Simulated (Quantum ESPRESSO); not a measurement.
# Cr(100), 5 layers: cutoff convergence, part 3 of 5

Aim: how far one choice must go before the vacuum level and the energy of Cr(100), 5 layers stand still, and what it costs.

Quantum ESPRESSO 7.5; plane-wave DFT, PBE, SSSP efficiency pseudopotentials.

So far. Step 3 (SCF with pw.x: ecutwfc 56 Ry, ecutrho 448 Ry): Counted from each run's own zero (the Fermi level), the vacuum level differs from the first run's by +2 meV. Step 4 (Self-consistent run: ecutwfc 45 Ry, ecutrho 360 Ry): Counted from each run's own zero (the Fermi level), the vacuum level differs from the first run's by -12 meV.

## (5) Self-consistent run: ecutwfc 38 Ry, ecutrho 304 Ry

c3.in

```
&control
  prefix = 'c3'
  outdir = './out'
  pseudo_dir = './pseudo'
  calculation = 'scf'
  tprnfor = .true.
/
&system
  ibrav = 0
  nat = 5
  ntyp = 2
  ecutwfc = 38
  ecutrho = 304
  occupations = 'smearing'
  smearing = 'mv'
  degauss = 0.02
  assume_isolated = 'esm'
  esm_bc = 'bc1'
  nspin = 2
  starting_magnetization(1) = 0.33
  starting_magnetization(2) = -0.33
/
&electrons
  conv_thr = 1e-07
  mixing_beta = 0.4
  electron_maxstep = 120
  mixing_mode = 'local-TF'
/
ATOMIC_SPECIES
  Cr  51.9961  cr_pbe_v1.5.uspp.F.UPF
  Cr2 51.9961  cr_pbe_v1.5.uspp.F.UPF
CELL_PARAMETERS angstrom
  2.88000000000000 0.00000000000000 0.00000000000000
  0.00000000000000 2.88000000000000 0.00000000000000
  0.00000000000000 0.00000000000000 21.76000000000000
ATOMIC_POSITIONS crystal
  Cr  0.000000000000 0.000000000000 -0.132352941176
  Cr2 0.500000000000 0.500000000000 -0.066176470588
  Cr  0.000000000000 0.000000000000 0.000000000000
  Cr2 0.500000000000 0.500000000000 0.066176470588
  Cr  0.000000000000 0.000000000000 0.132352941176
K_POINTS automatic
  8 8 1 0 0 0
```

The run is started by

```sh
> OMP_NUM_THREADS=1 mpirun -n 4 pw.x -nk 4 -in c3.in > c3.out
```

The log of the run:

```text
[banner, memory and clock lines left out]
Program PWSCF v.7.5 starts
[...]
Message from routine setup:
[...]
number of electrons       =        70.00
     number of Kohn-Sham states=           42
     kinetic-energy cutoff     =      38.0000  Ry
     charge density cutoff     =     304.0000  Ry
[...]
number of k points=    15  Marzari-Vanderbilt smearing, width (Ry)=  0.0200
[...]
Dense  grid:   108961 G-vectors     FFT dimensions: (  32,  32, 240)
[...]
negative rho (up, down):  5.013E-03 4.458E-03
     Starting wfcs are   50 randomized atomic wfcs
[...]
negative rho (up, down):  1.152E-02 1.069E-02
[...]
estimated scf accuracy    <       7.66100398 Ry
     total magnetization       =     2.48 Bohr mag/cell
     absolute magnetization    =    11.29 Bohr mag/cell
[...]
negative rho (up, down):  3.246E-02 2.880E-02
[...]
estimated scf accuracy    <       3.29272162 Ry
     total magnetization       =     3.15 Bohr mag/cell
     absolute magnetization    =    12.25 Bohr mag/cell
[...]
negative rho (up, down):  2.071E-02 2.170E-02
[...]
estimated scf accuracy    <       0.71984305 Ry
     total magnetization       =     3.94 Bohr mag/cell
     absolute magnetization    =    14.25 Bohr mag/cell
[...]
negative rho (up, down):  1.690E-02 2.046E-02
[...]
estimated scf accuracy    <       0.04670378 Ry
     total magnetization       =     4.05 Bohr mag/cell
     absolute magnetization    =    13.63 Bohr mag/cell
[...]
negative rho (up, down):  1.575E-02 2.168E-02
[...]
estimated scf accuracy    <       0.04046292 Ry
     total magnetization       =     4.09 Bohr mag/cell
     absolute magnetization    =    12.90 Bohr mag/cell
[...]
negative rho (up, down):  1.447E-02 2.143E-02
[...]
estimated scf accuracy    <       0.01219054 Ry
     total magnetization       =     4.19 Bohr mag/cell
     absolute magnetization    =    12.90 Bohr mag/cell
[...]
negative rho (up, down):  1.345E-02 2.047E-02
[...]
estimated scf accuracy    <       0.00406117 Ry
     total magnetization       =     4.25 Bohr mag/cell
     absolute magnetization    =    12.59 Bohr mag/cell
[...]
negative rho (up, down):  1.282E-02 1.995E-02
[...]
estimated scf accuracy    <       0.00467972 Ry
     total magnetization       =     4.27 Bohr mag/cell
     absolute magnetization    =    12.40 Bohr mag/cell
[...]
negative rho (up, down):  1.112E-02 1.746E-02
[...]
estimated scf accuracy    <       0.00272407 Ry
     total magnetization       =     4.28 Bohr mag/cell
     absolute magnetization    =    12.27 Bohr mag/cell
[...]
negative rho (up, down):  1.030E-02 1.627E-02
[...]
estimated scf accuracy    <       0.00824264 Ry
     total magnetization       =     4.24 Bohr mag/cell
     absolute magnetization    =    11.91 Bohr mag/cell
[...]
negative rho (up, down):  7.902E-03 1.289E-02
[...]
estimated scf accuracy    <       0.00335984 Ry
     total magnetization       =     4.24 Bohr mag/cell
     absolute magnetization    =    11.73 Bohr mag/cell
[...]
negative rho (up, down):  6.363E-03 1.109E-02
[...]
estimated scf accuracy    <       0.00062910 Ry
     total magnetization       =     4.17 Bohr mag/cell
     absolute magnetization    =    11.50 Bohr mag/cell
[...]
negative rho (up, down):  5.874E-03 1.058E-02
[...]
estimated scf accuracy    <       0.00030970 Ry
     total magnetization       =     4.14 Bohr mag/cell
     absolute magnetization    =    11.38 Bohr mag/cell
[...]
negative rho (up, down):  4.850E-03 9.521E-03
[...]
estimated scf accuracy    <       0.00013317 Ry
     total magnetization       =     4.15 Bohr mag/cell
     absolute magnetization    =    11.34 Bohr mag/cell
[...]
negative rho (up, down):  4.629E-03 9.280E-03
[...]
estimated scf accuracy    <       0.00003990 Ry
     total magnetization       =     4.16 Bohr mag/cell
     absolute magnetization    =    11.34 Bohr mag/cell
[...]
negative rho (up, down):  4.491E-03 9.153E-03
[...]
estimated scf accuracy    <       0.00001119 Ry
     total magnetization       =     4.16 Bohr mag/cell
     absolute magnetization    =    11.35 Bohr mag/cell
[...]
negative rho (up, down):  4.508E-03 9.173E-03
[...]
estimated scf accuracy    <       0.00000186 Ry
     total magnetization       =     4.16 Bohr mag/cell
     absolute magnetization    =    11.36 Bohr mag/cell
[...]
negative rho (up, down):  4.481E-03 9.140E-03
[...]
estimated scf accuracy    <       0.00000045 Ry
     total magnetization       =     4.16 Bohr mag/cell
     absolute magnetization    =    11.36 Bohr mag/cell
[...]
negative rho (up, down):  4.463E-03 9.127E-03
[...]
estimated scf accuracy    <       0.00000030 Ry
     total magnetization       =     4.16 Bohr mag/cell
     absolute magnetization    =    11.36 Bohr mag/cell
[...]
negative rho (up, down):  4.452E-03 9.116E-03
[...]
the Fermi energy is    -3.6902 ev
!    total energy              =    -877.23693947 Ry
     estimated scf accuracy    <       0.00000006 Ry
     smearing contrib. (-TS)   =       0.00175836 Ry
     internal energy E=F+TS    =    -877.23869783 Ry
[...]
one-electron contribution =    9039.54906167 Ry
     hartree contribution      =   -4538.12566014 Ry
     xc contribution           =    -112.42089866 Ry
     ewald contribution        =   -5266.24120069 Ry
     total magnetization       =     4.16 Bohr mag/cell
     absolute magnetization    =    11.36 Bohr mag/cell
     convergence has been achieved in  20 iterations
     negative rho (up, down):  4.452E-03 9.116E-03
[...]
Total force =     0.034950     Total SCF correction =     0.000946
[...]
```

It took 2.1 min on 4 MPI ranks of Arm Neoverse V1, shared host; peak memory 0.88 GiB.

Numbers from this step:

| Item | Value |
| --- | --- |
| free energy | -11935.4166 eV |
| Fermi energy | -3.690 eV |
| site moments | 2.682, -1.652, 1.381, -1.652, 2.682 μB |
| vacuum line at the lower end of the cell, over the Fermi level | 3.690 eV |
| vacuum line at the upper end of the cell, over the Fermi level | 3.690 eV |

The program's own clock; routines nest. Time by routine:

| routine | wall time (s) | calls |
| --- | --- | --- |
| PWSCF | 123 | 1 |
| electrons | 119.7 | 1 |
| c_bands | 90.24 | 20 |
| cegterg | 79.57 | 161 |
| h_psi | 52.4 | 1704 |
| fftw | 44.37 | 54286 |
| vloc_psi | 42.3 | 1704 |
| sum_band | 14.4 | 20 |
| calbec | 6.41 | 1896 |
| mix_rho | 6.09 | 20 |
| add_vuspsi | 5.05 | 1704 |
| s_psi | 4.96 | 1704 |
| h_psi:calbec | 4.9 | 1704 |
| newd | 4.57 | 21 |

Counted from each run's own zero (the Fermi level), the vacuum level differs from the first run's by +4 meV.

## (6) Ground state: ecutwfc 31 Ry, ecutrho 248 Ry

c4.in is the input of step 5 with these lines changed:

```diff
@@ -1,3 +1,3 @@
 &control
-  prefix = 'c3'
+  prefix = 'c4'
   outdir = './out'
@@ -11,4 +11,4 @@
   ntyp = 2
-  ecutwfc = 38
-  ecutrho = 304
+  ecutwfc = 31
+  ecutrho = 248
   occupations = 'smearing'
```

The run is started by

```sh
> OMP_NUM_THREADS=1 mpirun -n 4 pw.x -nk 4 -in c4.in > c4.out
```

The log of the run:

```text
[banner, memory and clock lines left out]
Program PWSCF v.7.5 starts
[...]
Message from routine setup:
[...]
number of electrons       =        70.00
     number of Kohn-Sham states=           42
     kinetic-energy cutoff     =      31.0000  Ry
     charge density cutoff     =     248.0000  Ry
[...]
number of k points=    15  Marzari-Vanderbilt smearing, width (Ry)=  0.0200
[...]
Dense  grid:    80543 G-vectors     FFT dimensions: (  27,  27, 216)
[...]
negative rho (up, down):  4.186E-03 2.114E-03
     Starting wfcs are   50 randomized atomic wfcs
[...]
negative rho (up, down):  1.404E-02 1.521E-02
[...]
estimated scf accuracy    <       8.24824896 Ry
     total magnetization       =     2.47 Bohr mag/cell
     absolute magnetization    =    11.04 Bohr mag/cell
[...]
negative rho (up, down):  4.059E-02 4.074E-02
[...]
estimated scf accuracy    <       3.50267656 Ry
     total magnetization       =     3.21 Bohr mag/cell
     absolute magnetization    =    12.09 Bohr mag/cell
[...]
negative rho (up, down):  2.731E-02 3.100E-02
[...]
estimated scf accuracy    <       0.82840881 Ry
     total magnetization       =     4.00 Bohr mag/cell
     absolute magnetization    =    14.24 Bohr mag/cell
[...]
negative rho (up, down):  2.312E-02 2.914E-02
[...]
estimated scf accuracy    <       0.05208437 Ry
     total magnetization       =     4.06 Bohr mag/cell
     absolute magnetization    =    13.59 Bohr mag/cell
[...]
negative rho (up, down):  2.114E-02 3.029E-02
[...]
estimated scf accuracy    <       0.02743568 Ry
     total magnetization       =     4.13 Bohr mag/cell
     absolute magnetization    =    12.96 Bohr mag/cell
[...]
negative rho (up, down):  1.858E-02 2.973E-02
[...]
estimated scf accuracy    <       0.01105985 Ry
     total magnetization       =     4.21 Bohr mag/cell
     absolute magnetization    =    12.90 Bohr mag/cell
[...]
negative rho (up, down):  1.694E-02 2.772E-02
[...]
estimated scf accuracy    <       0.00471447 Ry
     total magnetization       =     4.26 Bohr mag/cell
     absolute magnetization    =    12.57 Bohr mag/cell
[...]
negative rho (up, down):  1.623E-02 2.700E-02
[...]
estimated scf accuracy    <       0.00610453 Ry
     total magnetization       =     4.26 Bohr mag/cell
     absolute magnetization    =    12.37 Bohr mag/cell
[...]
negative rho (up, down):  1.306E-02 2.221E-02
[...]
estimated scf accuracy    <       0.00252729 Ry
     total magnetization       =     4.27 Bohr mag/cell
     absolute magnetization    =    12.28 Bohr mag/cell
[...]
negative rho (up, down):  1.192E-02 2.025E-02
[...]
estimated scf accuracy    <       0.02080253 Ry
     total magnetization       =     4.25 Bohr mag/cell
     absolute magnetization    =    11.83 Bohr mag/cell
[...]
negative rho (up, down):  8.663E-03 1.620E-02
[...]
estimated scf accuracy    <       0.01034469 Ry
     total magnetization       =     4.25 Bohr mag/cell
     absolute magnetization    =    11.55 Bohr mag/cell
[...]
negative rho (up, down):  8.104E-03 1.547E-02
[...]
estimated scf accuracy    <       0.00510359 Ry
     total magnetization       =     4.16 Bohr mag/cell
     absolute magnetization    =    11.09 Bohr mag/cell
[...]
negative rho (up, down):  6.945E-03 1.412E-02
[...]
estimated scf accuracy    <       0.00278127 Ry
     total magnetization       =     4.15 Bohr mag/cell
     absolute magnetization    =    11.06 Bohr mag/cell
[...]
negative rho (up, down):  5.392E-03 1.251E-02
[...]
estimated scf accuracy    <       0.00116298 Ry
     total magnetization       =     4.13 Bohr mag/cell
     absolute magnetization    =    11.06 Bohr mag/cell
[...]
negative rho (up, down):  4.059E-03 1.120E-02
[...]
estimated scf accuracy    <       0.00051712 Ry
     total magnetization       =     4.12 Bohr mag/cell
     absolute magnetization    =    11.07 Bohr mag/cell
[...]
negative rho (up, down):  3.630E-03 1.074E-02
[...]
estimated scf accuracy    <       0.00009908 Ry
     total magnetization       =     4.14 Bohr mag/cell
     absolute magnetization    =    11.16 Bohr mag/cell
[...]
negative rho (up, down):  3.414E-03 1.051E-02
[...]
estimated scf accuracy    <       0.00003427 Ry
     total magnetization       =     4.15 Bohr mag/cell
     absolute magnetization    =    11.23 Bohr mag/cell
[...]
negative rho (up, down):  3.279E-03 1.035E-02
[...]
estimated scf accuracy    <       0.00001750 Ry
     total magnetization       =     4.15 Bohr mag/cell
     absolute magnetization    =    11.29 Bohr mag/cell
[...]
negative rho (up, down):  3.257E-03 1.025E-02
[...]
estimated scf accuracy    <       0.00001336 Ry
     total magnetization       =     4.16 Bohr mag/cell
     absolute magnetization    =    11.34 Bohr mag/cell
[...]
negative rho (up, down):  3.274E-03 1.027E-02
[...]
estimated scf accuracy    <       0.00001178 Ry
     total magnetization       =     4.16 Bohr mag/cell
     absolute magnetization    =    11.35 Bohr mag/cell
[...]
negative rho (up, down):  3.304E-03 1.030E-02
[...]
estimated scf accuracy    <       0.00001128 Ry
     total magnetization       =     4.17 Bohr mag/cell
     absolute magnetization    =    11.39 Bohr mag/cell
[...]
negative rho (up, down):  3.340E-03 1.032E-02
[...]
estimated scf accuracy    <       0.00000389 Ry
     total magnetization       =     4.17 Bohr mag/cell
     absolute magnetization    =    11.40 Bohr mag/cell
[...]
negative rho (up, down):  3.354E-03 1.032E-02
[...]
estimated scf accuracy    <       0.00000573 Ry
     total magnetization       =     4.17 Bohr mag/cell
     absolute magnetization    =    11.41 Bohr mag/cell
[...]
negative rho (up, down):  3.355E-03 1.032E-02
[...]
estimated scf accuracy    <       0.00000011 Ry
     total magnetization       =     4.17 Bohr mag/cell
     absolute magnetization    =    11.41 Bohr mag/cell
[...]
negative rho (up, down):  3.356E-03 1.032E-02
[...]
estimated scf accuracy    <       0.00000022 Ry
     total magnetization       =     4.17 Bohr mag/cell
     absolute magnetization    =    11.41 Bohr mag/cell
[...]
negative rho (up, down):  3.363E-03 1.032E-02
[...]
estimated scf accuracy    <       0.00000013 Ry
     total magnetization       =     4.17 Bohr mag/cell
     absolute magnetization    =    11.41 Bohr mag/cell
[...]
negative rho (up, down):  3.367E-03 1.032E-02
[...]
estimated scf accuracy    <       0.00000024 Ry
     total magnetization       =     4.17 Bohr mag/cell
     absolute magnetization    =    11.42 Bohr mag/cell
[...]
negative rho (up, down):  3.372E-03 1.032E-02
[...]
the Fermi energy is    -3.6832 ev
!    total energy              =    -877.19822325 Ry
     estimated scf accuracy    <       0.00000003 Ry
     smearing contrib. (-TS)   =       0.00177159 Ry
     internal energy E=F+TS    =    -877.19999484 Ry
[...]
one-electron contribution =    9039.58221469 Ry
     hartree contribution      =   -4538.12476955 Ry
     xc contribution           =    -112.41623929 Ry
     ewald contribution        =   -5266.24120069 Ry
     total magnetization       =     4.17 Bohr mag/cell
     absolute magnetization    =    11.42 Bohr mag/cell
     convergence has been achieved in  28 iterations
     negative rho (up, down):  3.372E-03 1.032E-02
[...]
Total force =     0.033757     Total SCF correction =     0.000448
[...]
```

It took 94 s on 4 MPI ranks; peak memory 0.67 GiB.

Read from the output:

- free energy: -11934.8898 eV
- Fermi energy: -3.683 eV
- magnetization: 4.17 μB
- absolute magnetization: 11.42 μB
- site moments: 2.688, -1.663, 1.393, -1.663, 2.688 μB
- vacuum line at the lower end of the cell, over the Fermi level: 3.683 eV
- vacuum line at the upper end of the cell, over the Fermi level: 3.683 eV

The program's own clock; routines nest. Time by routine:

| routine | wall time (s) | calls |
| --- | --- | --- |
| PWSCF | 93.21 | 1 |
| electrons | 90.99 | 1 |
| c_bands | 66.86 | 28 |
| cegterg | 57.14 | 224 |
| h_psi | 29.28 | 2199 |
| vloc_psi | 19.32 | 2199 |
| fftw | 18.83 | 72142 |
| sum_band | 11.64 | 28 |
| calbec | 6.31 | 2455 |
| add_vuspsi | 4.96 | 2199 |
| s_psi | 4.87 | 2199 |
| h_psi:calbec | 4.82 | 2199 |
| newd | 4.64 | 29 |
| v_of_rho | 4.03 | 29 |

Counted from each run's own zero (the Fermi level), the vacuum level differs from the first run's by -3 meV.

(Continued in part 4 of 5.)

[Logs are printed without paths, hosts, clocks, repeated set-up lines and the standing remarks that a program may print on its own settings, such as how far it seeks lower states.]

[Hosts, paths, dates, database ids (printed as entryN), source tags and the programs' standing remarks are cut or masked in the printed files.]

[Maps of the electrostatic potential energy from the unnamed code leave out the sawtooth potential of an applied field or a dipole correction, so their vacuum need not be flat; planar profiles and work functions include it.]
